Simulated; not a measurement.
# Simulated STM of Mo(110)-(rectangular two-atom cell)-Sb, longbridge site, part 2 of 4

Wanted: filled- and empty-state images of Mo(110)-(rectangular two-atom cell)-Sb, longbridge site.

Plane-wave DFT, PBE, built-in PAW (the session's first sound run).

So far, work function, upper face (eV): step 2 (relaxation) 4.70.

## 3. Band densities for the images

This step: plane-wave DFT, PBE, built-in PAW; Tersoff-Hamann images.

In the Tersoff-Hamann model the current follows the density of the states between the Fermi level and the bias, at the tip's place. That density is a faint tail, so the mesh is dense, empty bands are added and converged tightly, and narrow windows give the spectrum.

The input, input.yaml:

```yaml
crystal:
  lattice:
    - [4.4547727215, 0.0, 0.0]
    - [0.0, 3.15, 0.0]
    - [0.0, 0.0, 26.2213855392]
  atoms:
    - { symbol: Mo, position: [0.0, 0.0, 0.3241628856] }
    - { symbol: Mo, position: [0.5, 0.5, 0.3241628856] }
    - { symbol: Mo, position: [0.0, 0.5, 0.4091082962] }
    - { symbol: Mo, position: [0.5, 0.0, 0.4091082962] }
    - { symbol: Mo, position: [0.0, 0.0, 0.4936090602] }
    - { symbol: Mo, position: [0.5, 0.5, 0.4953563208] }
    - { symbol: Mo, position: [0.0, 0.5, 0.5767211046] }
    - { symbol: Mo, position: [0.5, 0.0, 0.5811731619] }
    - { symbol: Sb, position: [0.0, 0.0, 0.6640223354] }
kpoints:
  mp_grid: { grid: [14, 20, 1] }
hamiltonian:
  xc: pbe
scf:
  occupations: { method: fermi_dirac, width: 0.05 }
  convergence: { dr2_threshold: 1.0e-09 }
  n_extra_bands: 20
efield:
  axis: 3
  dipole_correction: true
  ramp_position: 0.97
  ramp_width: 0.06
output:
  band_densities:
    - { e_range: [-0.2, 0] }
    - { e_range: [-0.7, 0] }
    - { e_range: [-1.5, 0] }
    - { e_range: [0, 0.2] }
    - { e_range: [0, 0.7] }
    - { e_range: [0, 1.5] }
    - { e_range: [-2.0, -1.8] }
    - { e_range: [-1.8, -1.6] }
    - { e_range: [-1.6, -1.4] }
    - { e_range: [-1.4, -1.2] }
    - { e_range: [-1.2, -1.0] }
    - { e_range: [-1.0, -0.8] }
    - { e_range: [-0.8, -0.6] }
    - { e_range: [-0.6, -0.4] }
    - { e_range: [-0.4, -0.2] }
    - { e_range: [0.2, 0.4] }
    - { e_range: [0.4, 0.6] }
    - { e_range: [0.6, 0.8] }
    - { e_range: [0.8, 1.0] }
    - { e_range: [1.0, 1.2] }
    - { e_range: [1.2, 1.4] }
    - { e_range: [1.4, 1.6] }
    - { e_range: [1.6, 1.8] }
    - { e_range: [1.8, 2.0] }
  band_residual_tolerance: 0.0001
  dos: { projected: true, e_range: [-5, 4] }
  write_potential: true
  write_density: true
  volumetric_format: npy
```

The run is started by

```console
dft run input.yaml --threads 4 --pin off --max-ram 6144MiB --backend cpu --events-out ev --progress --plain --runs-dir out
```

Numbers of over 12 decimals in the logs are rounded to 6 here.

The log of the run:

```text
[...]
Crystal: 9 atoms, lattice volume = 367.952 Å³
Basis set: ecut = 420 eV, 7203 PW (Γ)
Bands: 84, of which v1, the nominal top of the filled ones, is band 64 counted from 1 (63 counted from 0)
Symmetry: 4 space group operations
[...]
k-points: 88 of 280
[...]
SCF iter   1: F=—  HF=-46129.584621 eV  |F-HF|=—  |Δ(HF+E_count)|=         —  Δρ=6.83e-3  dr2=5.20e0  ethr=1.77e-3  p=0.093 e·Å  D=4.55e-2 V/Å  ΔV_dip=-1.19 eV  dr2_dipole=3.13e0  V_vac-E_F(+/−)=3.70/4.90 eV  ⟨swp⟩=8.4  Hψ=33677  notcnv=0  defer=125
[...]
SCF iter  12: F=-46129.426006 eV  HF=-46129.426006 eV  |F-HF|=1.31e-10  |Δ(HF+E_count)|=   1.74e-9  Δρ=3.26e-7  dr2=8.12e-10  ethr=1.00e-12  p=-0.005 e·Å  D=-2.49e-3 V/Å  ΔV_dip=0.07 eV  dr2_dipole=5.30e-13  V_vac-E_F(+/−)=4.70/4.63 eV  ⟨swp⟩=15.0  Hψ=33620  notcnv=0
SCF 1 converged in 12 iterations: F = -46129.426006 eV  dr2 = 8.12e-10
[...]
NSCF: frozen V_eff on 24 k-points
efield: sawtooth ramp at fractional position 0.9700 (kept from the solve that this one continues, or follows in the run), width 0.0600; the density the first Hamiltonian is built on has a dipole p = -0.005 e·Å; the dipole correction subtracts the counter field D = -2.49e-3 V/Å, which shifts the + side's vacuum level by +0.07 eV against the − side's; the planar-averaged density in the ramp window peaks in size at 1.4e-6 e/Å³
[...]
SCF converged after 12 iterations
Free energy (F): -46129.426006 eV
[...]
Internal energy: -46129.376137 eV  (E = F + TS)
E sigma→0 (E₀):  -46129.401072 eV
Entropy (-TS):   -0.049869 eV (-5.541 meV/atom)
Fermi energy:    5.284549 eV
Dipole field:    D = -0.002486 V/Å  (p = -0.005055 e·Å, saw-weighted, corrected)
Work function:   Φ+ = 4.6980 eV   Φ− = 4.6328 eV
[...]
--- Band table (eV; the first three rows and the last of 88) ---
  k-point 0: bands = [... 60 lower, 4.7322, 5.6190, 5.6278, 5.8835, 6.0192, 6.3335, 6.4621, 6.4860, ... 16 higher]
  k-point 1: bands = [... 60 lower, 4.6648, 5.3172, 5.7789, 5.8637, 6.1401, 6.3713, 6.4313, 6.4983, ... 16 higher]
  k-point 2: bands = [... 60 lower, 4.6151, 4.9251, 5.6773, 5.9474, 6.2396, 6.3475, 6.4671, 6.5235, ... 16 higher]
  k-point 87: bands = [... 60 lower, 5.3652, 6.0612, 6.4212, 6.6301, 6.7120, 6.7411, 6.7750, 6.8373, ... 16 higher]
--- Band densities, each state counted as filled ---
  window                                       electrons  max residual (eV)  cut levels
  e_range: [-0.2, 0]                            1.242857             4.4e-6           0
  e_range: [-0.7, 0]                            4.692857             4.4e-6           0
  e_range: [-1.5, 0]                           12.100000             4.4e-6           0
  e_range: [0, 0.2]                             1.507143             1.8e-5           0
  e_range: [0, 0.7]                             6.035714             4.4e-5           0
  e_range: [0, 1.5]                            14.828571             4.4e-5           0
  e_range: [-2, -1.8]                           1.985714             3.0e-6           0
  e_range: [-1.8, -1.6]                         2.571429             3.2e-6           0
  e_range: [-1.6, -1.4]                         2.600000             2.8e-6           0
  e_range: [-1.4, -1.2]                         2.421429             3.2e-6           0
  e_range: [-1.2, -1]                           1.628571             3.2e-6           0
  e_range: [-1, -0.8]                           1.742857             3.2e-6           0
  e_range: [-0.8, -0.6]                         1.564286             3.2e-6           0
  e_range: [-0.6, -0.4]                         1.350000             3.3e-6           0
  e_range: [-0.4, -0.2]                         1.142857             3.3e-6           0
  e_range: [0.2, 0.4]                           1.557143             2.6e-5           0
  e_range: [0.4, 0.6]                           1.771429             3.7e-5           0
  e_range: [0.6, 0.8]                           2.107143             4.4e-5           0
  e_range: [0.8, 1]                             2.100000             3.4e-5           0
  e_range: [1, 1.2]                             2.378571             3.4e-5           0
  e_range: [1.2, 1.4]                           2.228571             3.2e-5           0
  e_range: [1.4, 1.6]                           2.300000             3.6e-5           0
  e_range: [1.6, 1.8]                           3.228571             4.4e-5           0
  e_range: [1.8, 2]                             2.592857             4.1e-5           0
```

It took 1.9 min on 4 threads of Intel Xeon Platinum 8375C at 2.90GHz (Ice Lake), shared host; peak memory 2.9 GiB; 7.5 min of CPU time.

Reading the cycles: dr2 is the Hartree energy of the density residual (eV), the measure of convergence; HF is the Harris–Foulkes estimate of the energy, which meets the free energy F at convergence.

Numbers from this step:

| Property | Result |
| --- | --- |
| energy at zero smearing | -46129.4011 eV |
| work function, upper face | 4.698 eV |
| work function, lower face | 4.633 eV |
| dipole along the normal | -0.005055 e·Å |
| decay constant at -0.2 V | 1.281 Å⁻¹ |
| decay constant at -0.7 V | 1.269 Å⁻¹ |
| decay constant at -1.5 V | 1.289 Å⁻¹ |
| decay constant at +0.2 V | 1.199 Å⁻¹ |
| decay constant at +0.7 V | 1.153 Å⁻¹ |
| decay constant at +1.5 V | 1.098 Å⁻¹ |
| step between the vacuum levels | 0.06519 eV |

Tip height over the top atom over a1 and a2. Constant current at the density 4.305e-06 e/Å^3, sample bias +0.2 V.

Ten even steps from '0' (3.24 Å) to '9' (3.68 Å):
```
999998876554332223345567889999
999998776554322222345567789999
999988776544322222344567788999
999888766543322222334566788899
888887765543221112234556778888
888877665433211111233456677888
887776655432211111223455667778
777766554332110001123345566777
777666544322100000122344566677
766665543321100000112334556666
666655543321000000012334555666
666655443221000000012234455666
666655543321000000012334555666
766665543321100000112334556666
777666544322100000122344566677
777766554332110001123345566777
887776655432211111223455667778
888877665433211111233456677888
888887765543221112234556778888
999888766543322222334566788899
999988776544322222344567788999
999998776554322222345567789999
999998876554332223345567889999
999998876654332223345667889999
```
Columns: a1 from 0 to 0.967; rows upwards: a2 from 0 to 0.958.

Tip height over the top atom over a1 and a2. Constant current at the density 5.945e-05 e/Å^3, sample bias +1.5 V.

Values in Å, 12 rows by 16 columns, each cell a mean:
```
3.65 3.64 3.61 3.57 3.51 3.45 3.38 3.34 3.32 3.35 3.41 3.48 3.54 3.59 3.63 3.65
3.64 3.63 3.60 3.56 3.50 3.44 3.37 3.33 3.31 3.34 3.40 3.47 3.53 3.58 3.62 3.64
3.63 3.62 3.59 3.54 3.49 3.42 3.36 3.31 3.30 3.33 3.39 3.45 3.52 3.57 3.60 3.62
3.61 3.60 3.57 3.53 3.47 3.41 3.34 3.30 3.28 3.31 3.37 3.44 3.50 3.55 3.59 3.61
3.60 3.59 3.56 3.51 3.46 3.39 3.33 3.28 3.27 3.30 3.36 3.42 3.48 3.54 3.57 3.59
3.59 3.58 3.55 3.51 3.45 3.38 3.32 3.27 3.26 3.29 3.35 3.42 3.48 3.53 3.57 3.59
3.60 3.58 3.55 3.51 3.45 3.39 3.32 3.28 3.27 3.30 3.35 3.42 3.48 3.53 3.57 3.59
3.61 3.59 3.56 3.52 3.46 3.40 3.33 3.29 3.28 3.31 3.36 3.43 3.49 3.54 3.58 3.60
3.62 3.61 3.58 3.54 3.48 3.41 3.35 3.30 3.29 3.32 3.38 3.44 3.51 3.56 3.60 3.62
3.64 3.62 3.60 3.55 3.49 3.43 3.37 3.32 3.31 3.34 3.39 3.46 3.52 3.57 3.61 3.63
3.65 3.63 3.61 3.56 3.51 3.44 3.38 3.33 3.32 3.35 3.41 3.47 3.53 3.59 3.62 3.64
3.65 3.64 3.61 3.57 3.51 3.45 3.38 3.34 3.33 3.36 3.41 3.48 3.54 3.59 3.63 3.65
```
Columns: a1 from 0 to 0.967; rows upwards: a2 from 0 to 0.958.

Tip height over the top atom over a1 and a2. Constant current at the density 4.083e-06 e/Å^3, sample bias -0.2 V.

Ten even steps from '_' (2.86 Å) to '@' (3.78 Å):
```
@@@@@@@@@@@@%%%%####**++====------====++**####%%%%@@@@@@@@@@
@@@@@@@@@@%%%%%%##****++==----------==++****##%%%%%%@@@@@@@@
@@@@@@@@@@%%%%####****++==----------==++****####%%%%@@@@@@@@
@@@@@@@@%%%%%%####**++++==----::----==++++**####%%%%%%@@@@@@
@@@@@@%%%%%%####****++==----::::::----==++****####%%%%%%@@@@
%%%%%%%%%%%%####**++++==--::::::::::--==++++**####%%%%%%%%%%
%%%%%%%%%%####****++==----::......::----==++****####%%%%%%%%
%%%%%%######****++++==--::..........::--==++++****######%%%%
##########******++==----::..______..::----==++******########
##########****++++==--::....______....::--==++++****########
########******++====--::..__________..::--====++******######
########****++++====--::..__________..::--====++++****######
########******++====--::..__________..::--====++******######
##########****++++==--::....______....::--==++++****########
##########******++==----::..______..::----==++******########
%%%%%%######****++++==--::..........::--==++++****######%%%%
%%%%%%%%%%####****++==----::......::----==++****####%%%%%%%%
%%%%%%%%%%%%####**++++==--::::::::::--==++++**####%%%%%%%%%%
@@@@@@%%%%%%####****++==----::::::----==++****####%%%%%%@@@@
@@@@@@@@%%%%%%####**++++==----::----==++++**####%%%%%%@@@@@@
@@@@@@@@@@%%%%####****++==----------==++****####%%%%@@@@@@@@
@@@@@@@@@@%%%%%%##****++==----------==++****##%%%%%%@@@@@@@@
@@@@@@@@@@@@%%%%####**++====------====++**####%%%%@@@@@@@@@@
@@@@@@@@@@@@%%%%####**++====------====++**####%%%%@@@@@@@@@@
```
Columns: a1 from 0 to 0.967; rows upwards: a2 from 0 to 0.958.

Tip height over the top atom over a1 and a2. Constant current at the density 3.024e-05 e/Å^3, sample bias -0.7 V.

Values in Å, 12 rows by 16 columns, each cell a mean:
```
3.75 3.73 3.69 3.63 3.54 3.44 3.32 3.22 3.19 3.26 3.37 3.49 3.59 3.66 3.71 3.74
3.73 3.71 3.67 3.61 3.52 3.41 3.29 3.19 3.17 3.23 3.35 3.46 3.56 3.64 3.69 3.72
3.69 3.67 3.63 3.57 3.48 3.37 3.25 3.15 3.12 3.19 3.30 3.42 3.52 3.60 3.65 3.68
3.64 3.63 3.58 3.52 3.43 3.31 3.19 3.09 3.06 3.13 3.25 3.37 3.47 3.55 3.61 3.64
3.60 3.58 3.54 3.47 3.38 3.26 3.13 3.03 3.00 3.07 3.19 3.32 3.42 3.50 3.56 3.59
3.57 3.55 3.51 3.44 3.35 3.23 3.10 2.99 2.97 3.04 3.16 3.29 3.40 3.48 3.53 3.57
3.58 3.56 3.52 3.45 3.36 3.24 3.11 3.01 2.98 3.05 3.17 3.30 3.40 3.49 3.54 3.58
3.62 3.60 3.56 3.49 3.40 3.29 3.16 3.05 3.03 3.10 3.22 3.34 3.45 3.53 3.58 3.61
3.67 3.65 3.61 3.54 3.45 3.34 3.22 3.12 3.09 3.16 3.28 3.40 3.50 3.58 3.63 3.66
3.71 3.69 3.65 3.59 3.50 3.39 3.27 3.17 3.14 3.21 3.33 3.44 3.54 3.62 3.67 3.70
3.74 3.72 3.68 3.62 3.53 3.43 3.31 3.21 3.18 3.25 3.36 3.48 3.58 3.65 3.71 3.73
3.75 3.74 3.70 3.63 3.55 3.44 3.32 3.23 3.20 3.27 3.38 3.49 3.59 3.67 3.72 3.75
```
Columns: a1 from 0 to 0.967; rows upwards: a2 from 0 to 0.958.

Density over a1 and a2. Constant height 3.5 Å over the top atom, sample bias +1.5 V.

Ten even steps from '0' (3.78 × 1e-5 e/Å³) to '9' (8.56 × 1e-5 e/Å³):
```
999987654332110001123345678999
999887654322110001122345678899
999887654322110001122345678899
998877654322110001122345677889
988876654321100000112345667888
888776544321100000112344567788
888776543321100000112334567788
887766543221000000012234566778
777765543211000000011234556777
777665443211000000011234456677
777665443211000000011234456677
777665443211000000011234456677
777665443211000000011234456677
777665443211000000011234456677
777765543211000000011234556777
887766543221000000012234566778
888776543321100000112334567788
888776544321100000112344567788
988876654321100000112345667888
998877654322110001122345677889
999887654322110001122345678899
999887654322110001122345678899
999987654332110001123345678999
999987654332110001123345678999
```
Columns: a1 from 0 to 0.967; rows upwards: a2 from 0 to 0.958.

Local density of states 4 A over the top atom against energy, zero at the Fermi level; values in e/(Å³ eV):

```tsv
energy (eV)	mean over the cell	over Sb (atom 9)
-1.90	2.4e-5	3.7e-5
-1.70	1.2e-5	1.9e-5
-1.50	1.5e-5	2.5e-5
-1.30	2.3e-5	3.6e-5
-1.10	1.1e-5	1.8e-5
-0.90	1.2e-5	2.1e-5
-0.70	1.9e-5	3.3e-5
-0.50	1.7e-5	3.1e-5
-0.30	6.4e-6	1.1e-5
-0.10	5.7e-6	1.1e-5
0.10	6.5e-6	9.4e-6
0.30	6.8e-6	9.0e-6
0.50	1.0e-5	1.4e-5
0.70	1.5e-5	2.1e-5
0.90	1.4e-5	1.8e-5
1.10	2.1e-5	2.8e-5
1.30	1.3e-5	1.9e-5
1.50	2.9e-5	2.9e-5
1.70	8.0e-5	4.9e-5
1.90	8.0e-5	8.3e-5
```

States from -0.2 to 0 eV. The planar mean of the window's density by height over the top atom:

```tsv
height over the top atom (Å)	planar mean of the window's density (e/Å³)
1.50	6.2e-4
1.75	3.5e-4
2.00	1.9e-4
2.25	1.0e-4
2.50	5.3e-5
2.75	2.8e-5
3.00	1.5e-5
3.25	7.8e-6
3.50	4.1e-6
3.75	2.1e-6
4.00	1.1e-6
4.25	6.0e-7
4.50	3.1e-7
4.75	1.7e-7
5.00	8.8e-8
5.25	4.7e-8
5.50	2.5e-8
5.75	1.3e-8
6.00	7.1e-9
6.25	3.8e-9
6.50	2.0e-9
6.75	1.1e-9
7.00	6.0e-10
```

Projected DOS per atom over height of the atomic layer and energy from the Fermi level. Layers: Mo2 Mo2 Mo2 Mo2 Sb from below.

Values in states/eV, 22 rows by 5 columns, each cell a mean:
```
0.51 0.59 0.65 0.58 0.33
0.73 0.84 0.83 0.75 0.58
1.06 1.00 1.05 1.03 0.79
1.52 1.78 2.01 1.64 0.85
1.79 1.63 1.55 1.72 0.58
1.59 1.61 1.34 1.57 0.49
1.40 1.44 1.37 1.29 0.35
1.36 1.20 1.21 1.13 0.30
1.48 0.90 0.80 0.84 0.24
1.10 0.55 0.45 0.72 0.34
1.13 0.44 0.45 0.78 0.72
1.22 0.61 0.66 1.01 0.93
1.64 0.81 0.88 1.22 1.01
1.75 1.12 1.36 1.63 0.92
1.19 1.06 1.18 1.40 0.97
1.51 1.14 1.19 1.32 0.70
1.57 1.76 1.69 1.32 0.67
0.78 1.45 1.39 1.06 0.53
1.34 1.44 1.25 1.42 0.66
1.03 1.45 1.28 1.30 0.51
0.56 1.39 1.39 0.80 0.41
0.42 1.26 1.27 0.52 0.17
```
Columns: height of the atomic layer (Å) from 8.5 to 17.4; rows upwards: energy from the Fermi level (eV) from -4.97 to 3.71.

Band density in the ca plane at fractional y = 0.000, with atoms of Mo and Sb within 0.2 Å of it.

Ten steps, logarithmic in the rise over the least value, from '0' (0.000 Å⁻³) to '9' (0.055 Å⁻³), each cell a mean:
```
89975333445677764444334335445421000000000000
78754333444467644444434444454321000000000000
66543444443455444455544555543210000000000000
55444566543334333467655554432100000000000000
54445677764333334788876544321100000000000000
44445777864222236899997543211000000000000000
54445777764323235899887543221000000000000000
55444577654333334578765544332100000000000000
65443455443344433456544555543210000000000000
77643344444466544455444555554310000000000000
89864333444577654444334434455321000000000000
99985433455677864444334345445421000000000000
```
Columns run along c (16.0 Å, from fractional 0.32 to 0.93 of the cell), rows up along a (4.5 Å). Atoms in or near the plane, at fractional coordinates: Mo at (0.32, 0.00), Mo at (0.41, 0.50), Mo at (0.49, 0.00), Mo at (0.58, 0.50), Sb at (0.66, 0.00).

Band density in the ca plane at fractional y = 0.000, with atoms of Mo and Sb within 0.2 Å of it.

Ten steps, logarithmic in the rise over the least value, from '0' (0.00 Å⁻³) to '9' (0.19 Å⁻³), each cell a mean:
```
89975333445677764444444446566531000000000000
78754333444467644454445555666431000000000000
66543344443455544455545666665321000000000000
65544456544444444567655555543210000000000000
65545677764444445788876554432100000000000000
65556777775444446899997644321100000000000000
65555777765444445899887554322100000000000000
65544567654444444578766555443210000000000000
65544445444445444456555566654310000000000000
77643334443456544455445566665421000000000000
89974333444577654444444545566431000000000000
99975333445677764444444356556531000000000000
```
Columns run along c (16.0 Å, from fractional 0.32 to 0.93 of the cell), rows up along a (4.5 Å). Atoms in or near the plane, at fractional coordinates: Mo at (0.32, 0.00), Mo at (0.41, 0.50), Mo at (0.49, 0.00), Mo at (0.58, 0.50), Sb at (0.66, 0.00).

Band density in the ca plane at fractional y = 0.000, with atoms of Mo and Sb within 0.2 Å of it.

Values in Å⁻³, 7 rows by 16 columns, each cell a mean:
```
0.27 0.08 0.03 0.04 0.13 0.10 0.04 0.04 0.04 0.06 0.06 0.01 0.00 0.00 0.00 0.00
0.09 0.03 0.04 0.04 0.05 0.04 0.05 0.06 0.06 0.07 0.03 0.00 0.00 0.00 0.00 0.00
0.06 0.04 0.13 0.07 0.04 0.04 0.13 0.18 0.06 0.03 0.01 0.00 0.00 0.00 0.00 0.00
0.06 0.07 0.18 0.12 0.04 0.04 0.25 0.31 0.08 0.02 0.01 0.00 0.00 0.00 0.00 0.00
0.06 0.03 0.09 0.05 0.04 0.04 0.09 0.12 0.06 0.04 0.02 0.00 0.00 0.00 0.00 0.00
0.13 0.04 0.03 0.04 0.07 0.05 0.05 0.05 0.06 0.07 0.05 0.00 0.00 0.00 0.00 0.00
0.31 0.10 0.02 0.04 0.16 0.12 0.04 0.04 0.04 0.07 0.07 0.01 0.00 0.00 0.00 0.00
```
Columns run along c (16.0 Å, from fractional 0.32 to 0.93 of the cell), rows up along a (4.5 Å). Atoms in or near the plane, at fractional coordinates: Mo at (0.32, 0.00), Mo at (0.41, 0.50), Mo at (0.49, 0.00), Mo at (0.58, 0.50), Sb at (0.66, 0.00).

By hand: a state at energy E under a flat barrier decays with κ = 0.512 √(barrier in eV) Å⁻¹. For the window at +0.2 V the mean barrier is 4.70 − (+0.10) = 4.60 eV, so κ = 1.10 Å⁻¹ for states at the zone centre; the fit gives 1.20 Å⁻¹. It is larger, as for states with momentum along the surface, which decay faster.

Over the biases and setpoints the corrugation runs from 0.39 to 0.92 Å.

(Continued in part 3 of 4.)

[Logs are printed without paths, hosts, clocks, repeated set-up lines and the standing remarks that a program may print on its own settings, such as how far it seeks lower states.]

[Hosts, paths, dates, database ids (printed as entryN), source tags and the programs' standing remarks are cut or masked in the printed files.]
